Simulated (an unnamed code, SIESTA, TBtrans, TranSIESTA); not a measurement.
# Transport through Cu(111) with the stacking steps - + -

Which level of theory is enough for the transmission of Cu(111) with the stacking steps - + -? The current runs along the third cell vector; the first and last atoms are layers of the leads.

Calculated with SIESTA 5.4.2, TranSIESTA 5.4.2, TBtrans 5.4.2 and the unnamed code; PBE, numerical atomic orbitals (DZP), PseudoDojo norm-conserving files converted to PSML; other levels are named step by step, in the first sound run; inputs show where later runs differ.

Report form: the programs' logs are mostly left out.

In doubt: a PseudoDojo file used here is known to give poor structures and forces (steps 2, 3, 4, 6, 7, 8), which bears on pressures, cells, forces and phonons.

### Step 1. Starting point

The cell holds 16 atoms: 16 Cu. Its edges and angles: a = 2.574 Å, b = 2.574 Å, c = 33.625 Å, α = 90.0°, β = 90.0°, γ = 60.0°. Regions: left electrode layer, 3 atoms (3 Cu); scattering region, 10 atoms (10 Cu); right electrode layer, 3 atoms (3 Cu). The structure's axis is c.

Coordinates:

```xyz
16
Lattice="2.5739 0.0000 0.0000 1.2869 2.2290 0.0000 0.0000 0.0000 33.6249" Properties=species:S:1:pos:R:3 pbc="T T T"
Cu    0.0000    0.0000    1.0508
Cu    1.2869    0.7430    3.1523
Cu    2.5739    1.4860    5.2539
Cu    0.0000    0.0000    7.3554
Cu    1.2869    0.7430    9.4570
Cu    2.5739    1.4860   11.5586
Cu    1.2869    0.7430   13.6601
Cu    2.5739    1.4860   15.7617
Cu    1.2869    0.7430   17.8632
Cu    2.5739    1.4860   19.9648
Cu    0.0000    0.0000   22.0663
Cu    1.2869    0.7430   24.1679
Cu    2.5739    1.4860   26.2694
Cu    0.0000    0.0000   28.3710
Cu    1.2869    0.7430   30.4725
Cu    2.5739    1.4860   32.5741
```

### Step 2. One principal layer of the lead

First the electrode alone: a periodic run of one principal layer, saved for the self-energies. Its Fermi level is the reference for all that follows.

Contents of ELEC.fdf:

```
SystemLabel ELEC
NumberOfAtoms 3
NumberOfSpecies 1
%block ChemicalSpeciesLabel
  1 29 Cu
%endblock ChemicalSpeciesLabel
LatticeConstant 1.0 Ang
%block LatticeVectors
  2.573869 0.000000 0.000000
  1.286934 2.229036 0.000000
  0.000000 0.000000 6.304665
%endblock LatticeVectors
AtomicCoordinatesFormat Ang
%block AtomicCoordinatesAndAtomicSpecies
  0.000000 0.000000 1.050777 1
  1.286934 0.743012 3.152332 1
  2.573869 1.486024 5.253887 1
%endblock AtomicCoordinatesAndAtomicSpecies
XC.Functional GGA
XC.Authors PBE
PAO.BasisSize DZP
PAO.EnergyShift 0.01 Ry
PAO.SplitNorm 0.15
Mesh.Cutoff 300 Ry
ElectronicTemperature 300 K
Spin non-polarized
MaxSCFIterations 200
SCF.MustConverge true
SCF.DM.Tolerance 0.0001
SCF.H.Tolerance 0.001 eV
SCF.Mixer.Method Pulay
SCF.Mixer.Weight 0.05
SCF.Mixer.History 10
WriteMullikenPop 1
%block kgrid.MonkhorstPack
  10 0 0 0.0
  0 10 0 0.0
  0 0 16 0.0
%endblock kgrid.MonkhorstPack
Diag.ParallelOverK true
TS.HS.Save true
TS.DE.Save true
```

Launch:

```bash
> OMP_NUM_THREADS=1 mpirun -n 4 siesta ELEC.fdf > dzp.lead.out
```

Hardware: 4 MPI ranks of Arm Neoverse V2, shared host.

This step gave:

* free energy: -15474.9949 eV
* Fermi energy: -1.013 eV
* orbitals: 57
* largest coupling past the next principal layer: 0 eV

SIESTA lists orbital radii in bohr. The longest on the lead's atoms, 6.29 bohr, is 3.33 Å, so two such orbitals overlap up to 6.66 Å; the nearest atoms of layers two apart are 8.54 Å apart. The projectors of the pseudopotentials let the Hamiltonian reach a little farther than the overlap.

A principal layer may touch only the next one. The stored Hamiltonian has no element past the next layer.

### Step 3. The junction at zero bias, case PBE, DZP

This step: PBE, numerical atomic orbitals (DZP), PseudoDojo norm-conserving files converted to PSML; open system by non-equilibrium Green functions (TranSIESTA 5.4.2).

The scattering region is made self-consistent with the leads attached; the density comes from a contour in the complex plane, and the charge is free to flow in or out.

Contents of DEV.fdf:

```
SystemLabel DEV
NumberOfAtoms 16
NumberOfSpecies 1
%block ChemicalSpeciesLabel
  1 29 Cu
%endblock ChemicalSpeciesLabel
LatticeConstant 1.0 Ang
%block LatticeVectors
  2.573869 0.000000 0.000000
  1.286934 2.229036 0.000000
  0.000000 0.000000 33.624880
%endblock LatticeVectors
AtomicCoordinatesFormat Ang
%block AtomicCoordinatesAndAtomicSpecies
  0.000000 0.000000 1.050777 1
  1.286934 0.743012 3.152332 1
  2.573869 1.486024 5.253887 1
  0.000000 0.000000 7.355442 1
  1.286934 0.743012 9.456997 1
  2.573869 1.486024 11.558552 1
  1.286934 0.743012 13.660107 1
  2.573869 1.486024 15.761662 1
  1.286934 0.743012 17.863217 1
  2.573869 1.486024 19.964772 1
  0.000000 0.000000 22.066327 1
  1.286934 0.743012 24.167882 1
  2.573869 1.486024 26.269437 1
  0.000000 0.000000 28.370992 1
  1.286934 0.743012 30.472547 1
  2.573869 1.486024 32.574102 1
%endblock AtomicCoordinatesAndAtomicSpecies
XC.Functional GGA
XC.Authors PBE
PAO.BasisSize DZP
PAO.EnergyShift 0.01 Ry
PAO.SplitNorm 0.15
Mesh.Cutoff 300 Ry
ElectronicTemperature 300 K
Spin non-polarized
MaxSCFIterations 200
SCF.MustConverge true
SCF.DM.Tolerance 0.002
SCF.H.Tolerance 0.03 eV
TS.SCF.DM.Tolerance 0.0001
TS.SCF.H.Tolerance 2.205e-04 Ry
SCF.Mixer.Method Pulay
SCF.Mixer.Weight 0.05
SCF.Mixer.History 10
WriteMullikenPop 1
%block kgrid.MonkhorstPack
  10 0 0 0.0
  0 10 0 0.0
  0 0 2 0.0
%endblock kgrid.MonkhorstPack
%block TS.Elecs
  Left
  Right
%endblock TS.Elecs
%block TS.Elec.Left
  HS ELEC.TSHS
  DM-init bulk
  chemical-potential Left
  semi-inf-direction -A3
  electrode-position 1
  bulk true
  Eta 0.0001 eV
  Out-of-core true
  tbt.Out-of-core false
%endblock TS.Elec.Left
%block TS.Elec.Right
  HS ELEC.TSHS
  DM-init bulk
  chemical-potential Right
  semi-inf-direction +A3
  electrode-position end -1
  bulk true
  Eta 0.0001 eV
  Out-of-core true
  tbt.Out-of-core false
%endblock TS.Elec.Right
%block TS.ChemPots
  Left
  Right
%endblock TS.ChemPots
%block TS.ChemPot.Left
  mu V/2
  contour.eq
    begin
      C-Left
      T-Left
    end
%endblock TS.ChemPot.Left
%block TS.Contour.C-Left
  part circle
  from -130.0 eV + V/2 to -10 kT + V/2
  points 40
  method g-legendre
%endblock TS.Contour.C-Left
%block TS.Contour.T-Left
  part tail
  from prev to inf
  points 10
  method g-fermi
%endblock TS.Contour.T-Left
%block TS.ChemPot.Right
  mu -V/2
  contour.eq
    begin
      C-Right
      T-Right
    end
%endblock TS.ChemPot.Right
%block TS.Contour.C-Right
  part circle
  from -130.0 eV - V/2 to -10 kT - V/2
  points 40
  method g-legendre
%endblock TS.Contour.C-Right
%block TS.Contour.T-Right
  part tail
  from prev to inf
  points 10
  method g-fermi
%endblock TS.Contour.T-Right
TS.Elecs.Neglect.Principal true
TS.Contours.Eq.Pole 2.5 eV
%block TS.Contours.nEq
  neq
%endblock TS.Contours.nEq
%block TS.Contour.nEq.neq
  part line
  from -|V|/2 - 5 kT to |V|/2 + 5 kT
  delta 0.02 eV
  method mid-rule
%endblock TS.Contour.nEq.neq
Diag.ParallelOverK true
SaveElectrostaticPotential true
DM.UseSaveDM true
SolutionMethod transiesta
TS.Voltage 0 eV
TS.SCF.dQ.Converge false
TS.Contours.nEq.Eta 0.005 eV
```

Launch:

```bash
> OMP_NUM_THREADS=1 mpirun -n 4 siesta DEV.fdf > dzp.scf0.out
```

Numbers from this step:

- orbitals: 304
- excess charge of the open region: -0.00201 e

The open region is not held to a fixed charge; it ends 0.0020 electron under neutrality, which is small.

### Step 4. Transmission at zero bias, case PBE, DZP

This step: PBE, numerical atomic orbitals (DZP), PseudoDojo norm-conserving files converted to PSML; open system by non-equilibrium Green functions (TBtrans 5.4.2).

T(E) comes from the Green function of the saved Hamiltonian with both leads attached, energy by energy.

Contents of TBT.fdf:

```
TS.Voltage 0 eV
%block TBT.k
  20 0 0 0.0
  0 20 0 0.0
  0 0 1 0.0
%endblock TBT.k
%block TBT.Contour.line
  from -1.02 eV to 1.02 eV
  delta 0.04 eV
  method mid-rule
%endblock TBT.Contour.line
TBT.T.Bulk true
TBT.DOS.Gf true
TBT.T.Eig 0
TBT.Elecs.Eta 0.0001 eV
%include DEV.fdf
```

Launch:

```bash
> OMP_NUM_THREADS=1 mpirun -n 4 tbtrans TBT.fdf > dzp.tbt0.out
```

Numbers from this step:

```
transmission at the Fermi level : 0.7765
open channels of the lead       : 0.8022
conductance                     : 0.7737 G₀
conductance per area            : 1.04e15 S/m²
```

One spin. The transmission by energy, zero at the Fermi level:

```tsv
energy (eV)	transmission
-1.000	0.552
-0.920	0.553
-0.800	0.658
-0.720	0.657
-0.600	0.659
-0.520	0.657
-0.440	0.658
-0.320	0.661
-0.240	0.719
-0.160	0.747
-0.040	0.769
0.000	0.776
0.040	0.778
0.160	0.760
0.240	0.762
0.320	0.765
0.440	0.772
0.520	0.787
0.600	0.848
0.720	0.843
0.800	0.844
0.920	0.842
1.000	0.829
```

At the mean Fermi level; k in fractions of b1, b2. Transmission by k, the first 40 of 202 rows:

```tsv
k1	k2	weight	t
-0.45	1.74e-17	0.005	0.9924
-0.4	3.68e-18	0.005	0.9996
-0.35	-1.00e-17	0.005	0.9999
-0.3	1.25e-17	0.005	0.9999
-0.25	1.56e-17	0.005	0.9999
-0.2	1.84e-18	0.005	0.9999
-0.15	6.27e-18	0.005	0.9996
-0.1	9.21e-19	0.005	0.9941
-0.05	4.61e-19	0.005	3.19e-11
0	0	0.0025	5.03e-12
0.5	-3.11e-17	0.0025	1.38e-4
-0.45	0.05	0.005	0.9472
-0.4	0.05	0.005	0.9997
-0.35	0.05	0.005	0.9999
-0.3	0.05	0.005	0.9998
-0.25	0.05	0.005	0.9999
-0.2	0.05	0.005	0.9999
-0.15	0.05	0.005	0.9998
-0.1	0.05	0.005	0.9992
-0.05	0.05	0.005	8.89e-8
0	0.05	0.005	3.19e-11
0.05	0.05	0.005	3.19e-11
0.1	0.05	0.005	8.87e-8
0.15	0.05	0.005	0.9992
0.2	0.05	0.005	0.9998
0.25	0.05	0.005	0.9999
0.3	0.05	0.005	0.9999
0.35	0.05	0.005	0.9999
0.4	0.05	0.005	0.9999
0.45	0.05	0.005	0.9997
0.5	0.05	0.005	0.9496
-0.45	0.1	0.005	0.004231
-0.4	0.1	0.005	0.9481
-0.35	0.1	0.005	0.9999
-0.3	0.1	0.005	0.9998
-0.25	0.1	0.005	0.9996
-0.2	0.1	0.005	0.9998
-0.15	0.1	0.005	0.9999
-0.1	0.1	0.005	0.9997
-0.05	0.1	0.005	0.9992
```

Mulliken DOS an atom, one spin over height of the atomic layer and energy from the Fermi level.

Values in states/eV, 22 rows by 10 columns, each cell a mean:
```
0.118 0.125 0.118 0.119 0.119 0.118 0.124 0.121 0.123 0.120
0.127 0.135 0.129 0.130 0.130 0.128 0.134 0.131 0.133 0.127
0.134 0.141 0.136 0.141 0.141 0.137 0.140 0.139 0.140 0.133
0.148 0.158 0.162 0.169 0.169 0.163 0.158 0.154 0.155 0.150
0.191 0.204 0.207 0.202 0.201 0.207 0.203 0.201 0.195 0.179
0.131 0.134 0.129 0.132 0.132 0.129 0.133 0.137 0.140 0.131
0.117 0.121 0.118 0.115 0.115 0.118 0.119 0.121 0.126 0.125
0.112 0.118 0.114 0.108 0.108 0.114 0.117 0.114 0.114 0.109
0.117 0.123 0.118 0.111 0.111 0.118 0.122 0.120 0.121 0.116
0.127 0.134 0.127 0.123 0.123 0.127 0.133 0.131 0.133 0.129
0.136 0.145 0.142 0.160 0.160 0.142 0.144 0.140 0.141 0.140
0.144 0.157 0.180 0.230 0.230 0.180 0.156 0.148 0.149 0.146
0.158 0.172 0.199 0.214 0.214 0.199 0.172 0.162 0.159 0.155
0.210 0.224 0.238 0.217 0.217 0.238 0.224 0.220 0.207 0.192
0.168 0.160 0.147 0.121 0.121 0.147 0.160 0.176 0.184 0.176
0.135 0.131 0.122 0.107 0.107 0.122 0.131 0.140 0.144 0.139
0.135 0.136 0.134 0.138 0.138 0.134 0.135 0.139 0.143 0.141
0.143 0.147 0.152 0.157 0.157 0.152 0.146 0.147 0.151 0.147
0.153 0.158 0.152 0.143 0.143 0.152 0.157 0.157 0.158 0.158
0.189 0.204 0.217 0.260 0.260 0.218 0.204 0.194 0.183 0.178
0.279 0.280 0.305 0.298 0.298 0.304 0.279 0.285 0.288 0.285
0.162 0.156 0.153 0.130 0.130 0.153 0.156 0.166 0.170 0.164
```
Columns: height of the atomic layer (Å) from 7.36 to 26.3; rows upwards: energy from the Fermi level (eV) from -1 to 1.

One spin. Open channels of the lead against energy, zero at the Fermi level:

```tsv
energy (eV)	open channels of the lead
-1.000	0.617
-0.920	0.652
-0.800	0.682
-0.720	0.712
-0.600	0.712
-0.520	0.697
-0.440	0.727
-0.320	0.757
-0.240	0.802
-0.160	0.802
-0.040	0.802
0.000	0.802
0.040	0.802
0.160	0.787
0.240	0.787
0.320	0.787
0.440	0.817
0.520	0.817
0.600	0.877
0.720	0.847
0.800	0.847
0.920	0.847
1.000	0.832
```

One spin; device region. Density of states, device against energy, zero at the Fermi level; read off at these points:

```tsv
energy (eV)	density of states, device (states/eV)
-1.000	1.45
-0.920	1.88
-0.880	3.81
-0.800	2.30
-0.720	1.59
-0.640	1.43
-0.600	1.40
-0.560	1.73
-0.520	1.29
-0.440	1.29
-0.360	1.24
-0.320	1.51
-0.240	2.40
-0.160	1.85
-0.120	1.75
-0.040	1.78
0.000	1.58
0.040	1.46
0.120	1.35
0.160	1.23
0.240	1.17
0.320	1.13
0.360	1.12
0.440	1.28
0.520	1.33
0.600	2.51
0.640	1.83
0.720	1.50
0.800	1.36
0.880	1.29
0.920	1.30
1.000	1.18
```

The conductance is 0.774 G0. By hand: With G0 = 2e²/h = 77.48 µS, G = 0.774 × 77.48 µS = 59.9 µS, a resistance of 16.7 kΩ a cell. Per area that is a resistance of 9.6e-4 Ω µm², or 0.0339 fΩ m² once the contact resistance of the lead's 0.8022 channels (thermal mean) is taken off.

### Step 5. The same cell by plane waves

This step: PBE, plane waves with PAW; transmission by layers (unnamed code).

Plane waves have no basis tied to the atoms, so this run checks the orbital bases from outside. It uses PAW potentials and a periodic cell whose end atoms stand for the leads. Level: PBE, plane waves with PAW; transmission by layers.

Contents of input.yaml:

```yaml
crystal:
  lattice:
    - [2.5738686835, 0.0, 0.0]
    - [1.2869343418, 2.2290356659, 0.0]
    - [0.0, 0.0, 33.6248796776]
  atoms:
    - { symbol: Cu, position: [0.0, 0.0, 0.03125] }
    - { symbol: Cu, position: [0.333333333, 0.333333333, 0.09375] }
    - { symbol: Cu, position: [0.666666667, 0.666666667, 0.15625] }
    - { symbol: Cu, position: [0.0, 0.0, 0.21875] }
    - { symbol: Cu, position: [0.333333333, 0.333333333, 0.28125] }
    - { symbol: Cu, position: [0.666666667, 0.666666667, 0.34375] }
    - { symbol: Cu, position: [0.333333333, 0.333333333, 0.40625] }
    - { symbol: Cu, position: [0.666666667, 0.666666667, 0.46875] }
    - { symbol: Cu, position: [0.333333333, 0.333333333, 0.53125] }
    - { symbol: Cu, position: [0.666666667, 0.666666667, 0.59375] }
    - { symbol: Cu, position: [0.0, 0.0, 0.65625] }
    - { symbol: Cu, position: [0.333333333, 0.333333333, 0.71875] }
    - { symbol: Cu, position: [0.666666667, 0.666666667, 0.78125] }
    - { symbol: Cu, position: [0.0, 0.0, 0.84375] }
    - { symbol: Cu, position: [0.333333333, 0.333333333, 0.90625] }
    - { symbol: Cu, position: [0.666666667, 0.666666667, 0.96875] }
kpoints:
  mp_grid: { grid: [10, 10, 1] }
hamiltonian:
  xc: pbe
scf:
  occupations: { method: fermi_dirac, width: 0.05 }
output:
  transmission: { leads: [[0, 3]], e_range: [-1.0, 1.0], de: 0.04, kmesh: [20, 20] }
  write_potential: true
  write_density: true
  volumetric_format: npy
```

Launch:

```bash
> dft run input.yaml --threads 4 --pin off --max-ram 7168MiB --backend cpu --events-out ev --progress --plain --runs-dir out
```

It took 45 s on 4 threads; peak memory 1.1 GiB.

This step gave:

```
free energy                     : -106002.7085 eV
transmission at the Fermi level : 0.7760
```

One spin. The transmission by energy, zero at the Fermi level:

energy (eV), transmission and a bar from the least value:
```
   -1.000      0.552 
   -0.960      0.551 
   -0.880      0.557 #
   -0.840      0.626 #######
   -0.800      0.637 ########
   -0.720      0.656 ##########
   -0.680      0.657 ##########
   -0.640      0.658 ##########
   -0.560      0.643 #########
   -0.520      0.658 ##########
   -0.440      0.658 ##########
   -0.400      0.659 ##########
   -0.360      0.660 ##########
   -0.280      0.681 ############
   -0.240      0.721 ################
   -0.200      0.735 ##################
   -0.120      0.763 ####################
   -0.080      0.765 #####################
   -0.040      0.773 #####################
    0.000      0.776 ######################
    0.040      0.778 ######################
    0.080      0.774 #####################
    0.120      0.772 #####################
    0.200      0.761 ####################
    0.240      0.763 ####################
    0.280      0.764 ####################
    0.360      0.767 #####################
    0.400      0.770 #####################
    0.440      0.776 ######################
    0.520      0.818 ##########################
    0.560      0.850 #############################
    0.600      0.863 ##############################
    0.640      0.841 ############################
    0.680      0.844 ############################
    0.720      0.845 ############################
    0.800      0.845 ############################
    0.840      0.845 ############################
    0.880      0.845 ############################
    0.960      0.830 ###########################
    1.000      0.800 ########################
```

One spin. The open channels of the lead by energy, zero at the Fermi level:

```tsv
energy (eV)	open channels of the lead
-1.000	0.618
-0.920	0.652
-0.880	0.652
-0.800	0.682
-0.720	0.713
-0.640	0.713
-0.600	0.713
-0.520	0.698
-0.440	0.728
-0.360	0.757
-0.320	0.757
-0.240	0.802
-0.160	0.802
-0.120	0.802
-0.040	0.802
0.000	0.802
0.040	0.802
0.120	0.802
0.160	0.787
0.240	0.787
0.320	0.787
0.360	0.787
0.440	0.818
0.520	0.877
0.600	0.877
0.640	0.848
0.720	0.848
0.800	0.848
0.880	0.848
0.920	0.833
1.000	0.802
```

The transmission at the Fermi level is 0.776.

The transmission at the Fermi level comes to 0.776.

### Step 6. Self-consistent junction, 0 V, case basis TZP

This step: PBE, numerical atomic orbitals (TZP), PseudoDojo norm-conserving files converted to PSML; open system by non-equilibrium Green functions (TranSIESTA 5.4.2).

Changed here: basis TZP. A smaller basis is cheaper as a rule and a larger one more complete; the conductance shows what that is worth. The electrode was run again at this level first.

DEV.fdf: that of step 3 with these lines changed.

```diff
@@ -33,3 +33,3 @@
 XC.Authors PBE
-PAO.BasisSize DZP
+PAO.BasisSize TZP
 PAO.EnergyShift 0.01 Ry
```

Launch:

```bash
> OMP_NUM_THREADS=1 mpirun -n 4 siesta DEV.fdf > tzp.scf0.out
```

The open region is not held to a fixed charge; it ends 0.0022 electron under neutrality, which is small.

### Step 7. Transmission at zero bias, case basis TZP

This step: PBE, numerical atomic orbitals (TZP), PseudoDojo norm-conserving files converted to PSML; open system by non-equilibrium Green functions (TBtrans 5.4.2).

TBT.fdf is that of step 4.

Launch:

```bash
> OMP_NUM_THREADS=1 mpirun -n 4 tbtrans TBT.fdf > tzp.tbt0.out
```

One spin. The transmission by energy, zero at the Fermi level:

energy (eV), transmission and a bar from the least value:
```
   -1.000      0.552 
   -0.960      0.553 
   -0.880      0.586 ###
   -0.840      0.632 ########
   -0.800      0.655 ##########
   -0.720      0.657 ##########
   -0.680      0.658 ##########
   -0.640      0.659 ##########
   -0.560      0.657 ##########
   -0.520      0.658 ##########
   -0.440      0.658 ##########
   -0.400      0.659 ##########
   -0.360      0.660 ###########
   -0.280      0.673 ############
   -0.240      0.719 ################
   -0.200      0.735 ##################
   -0.120      0.762 ####################
   -0.080      0.765 #####################
   -0.040      0.764 #####################
    0.000      0.778 ######################
    0.040      0.780 ######################
    0.080      0.775 ######################
    0.120      0.774 ######################
    0.200      0.761 ####################
    0.240      0.762 #####################
    0.280      0.763 #####################
    0.360      0.766 #####################
    0.400      0.768 #####################
    0.440      0.771 #####################
    0.520      0.787 #######################
    0.560      0.811 #########################
    0.640      0.860 ##############################
    0.680      0.841 ############################
    0.720      0.844 ############################
    0.800      0.844 #############################
    0.840      0.844 ############################
    0.880      0.844 ############################
    0.960      0.830 ###########################
    1.000      0.830 ###########################
```

The conductance is 0.773 G0, within 0.5 % of that of the case PBE, DZP. Per area that is a resistance of 9.6e-4 Ω µm², or 0.0346 fΩ m² once the contact resistance of the lead's 0.8021 channels (thermal mean) is taken off.

### Step 8. The junction at zero bias, case basis SZ

This step: PBE, numerical atomic orbitals (SZ), PseudoDojo norm-conserving files converted to PSML; open system by non-equilibrium Green functions (TranSIESTA 5.4.2).

Changed here: basis SZ. A smaller basis is cheaper as a rule and a larger one more complete; the conductance shows what that is worth. The electrode was run again at this level first.

DEV.fdf: that of step 6 with these lines changed.

```diff
@@ -33,3 +33,3 @@
 XC.Authors PBE
-PAO.BasisSize TZP
+PAO.BasisSize SZ
 PAO.EnergyShift 0.01 Ry
```

Launch:

```bash
> OMP_NUM_THREADS=1 mpirun -n 4 siesta DEV.fdf > sz.scf0.out
```

The open region is not held to a fixed charge; it ends 0.0028 electron under neutrality, which is small.

[end of part 1 of 2]

[Logs are printed without paths, hosts, clocks, repeated set-up lines and the standing remarks that a program may print on its own settings, such as how far it seeks lower states.]

[Hosts, paths, dates, database ids (printed as entryN), source tags and the programs' standing remarks are cut or masked in the printed files.]
